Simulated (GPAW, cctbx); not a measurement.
# Reading charge transfer from structure factors

Cs2SrSi2, I4/mmm (no. 139), a = 4.9683 Å, b = 4.9683 Å, c = 15.7577 Å, α = 90.00°, β = 90.00°, γ = 90.00°.

```
atom  mult.    x    y       z
 Cs1      4  1/2    0     1/4
 Sr1      2    0    0       0
 Si1      4  1/2  1/2  0.0716
```

The cell comes from substitution in a known structure type and wasn't matched to any measured phase.

Absolute values of the static structure factors of the conventional cell from DFT (PBE, GPAW) against free spherical atoms, in electrons:

```
hkl  d (Å)  free atoms  crystal
002  7.879      106.23   105.88
101  4.738       25.30    24.35
004  3.939      251.63   251.20
103  3.609       55.69    55.88
110  3.513       82.29    81.76
112  3.209      277.99   278.03
105  2.661       85.97    85.83
006  2.626      153.15   152.49
114  2.622      126.33   126.05
200  2.484      273.85   273.64
```

**Question.** Which way does charge move, and which reflections show it best?

Project each element's phase sum on the total phase. At low angle |F| should rise if density moves to atoms that scatter in phase and fall if it moves to atoms that scatter against it.

| hkl | Cs in phase | Sr in phase | Si in phase | change (e) | (%) |
| --- | --- | --- | --- | --- | --- |
| 002 | +4.0 | -2.0 | -2.5 | -0.35 | -0.3 |
| 101 | 0.0 | +2.0 | -3.6 | -0.95 | -3.7 |
| 004 | +4.0 | +2.0 | -0.9 | -0.43 | -0.2 |
| 103 | 0.0 | +2.0 | -0.9 | +0.19 | +0.3 |
| 110 | +4.0 | -2.0 | -4.0 | -0.53 | -0.6 |
| 112 | +4.0 | +2.0 | +2.5 | +0.05 | 0.0 |
| 105 | 0.0 | +2.0 | +2.5 | -0.14 | -0.2 |
| 006 | +4.0 | -2.0 | +3.6 | -0.67 | -0.4 |

Low-angle reflections that set elements apart and change by more than 0.05 e: 002, 101, 004, 103, 110, 105 and 006. The real-space density gives Voronoi charges Cs +0.15, Sr +0.38, Si -0.34 e. The signs that these charges predict hold for 002, 101, 004 and 110 and fail for 103, 105 and 006, so the simple rule can't give the direction here. The reflections see the density near the nuclei and the atoms' change of size and shape; Voronoi cells count what crosses the midplanes.

Measured cost of the runs behind these results (Cs2SrSi2), on shared hosts:

| program | run | level | atoms | k-mesh | cutoff | hardware | wall time |
| --- | --- | --- | --- | --- | --- | --- | --- |
| GPAW | relaxation | PBE | 5 | 4×4×4 | 570 eV | 4 MPI ranks of AMD EPYC 7R13 (Zen 3) | 13 min |
| GPAW | SCF and density | PBE | 5 | 5×5×5 | 450 eV | 4 MPI ranks of AMD EPYC 7R13 (Zen 3) | 65 s |
| cctbx | structure factors | – | – | – | – | 1 thread of AMD EPYC 7R13 (Zen 3) | 1.8 s |

Each time is that of one step. Some steps read the files of earlier runs, which need not all be listed here.

[Outputs are excerpts: Python notices, other lines and further rows are left out; steps that failed or that the build refused (PBEsol, TPSS) are not shown.]

[Logs are printed without paths, hosts, clocks, repeated set-up lines and the standing remarks that a program may print on its own settings, such as how far it seeks lower states.]
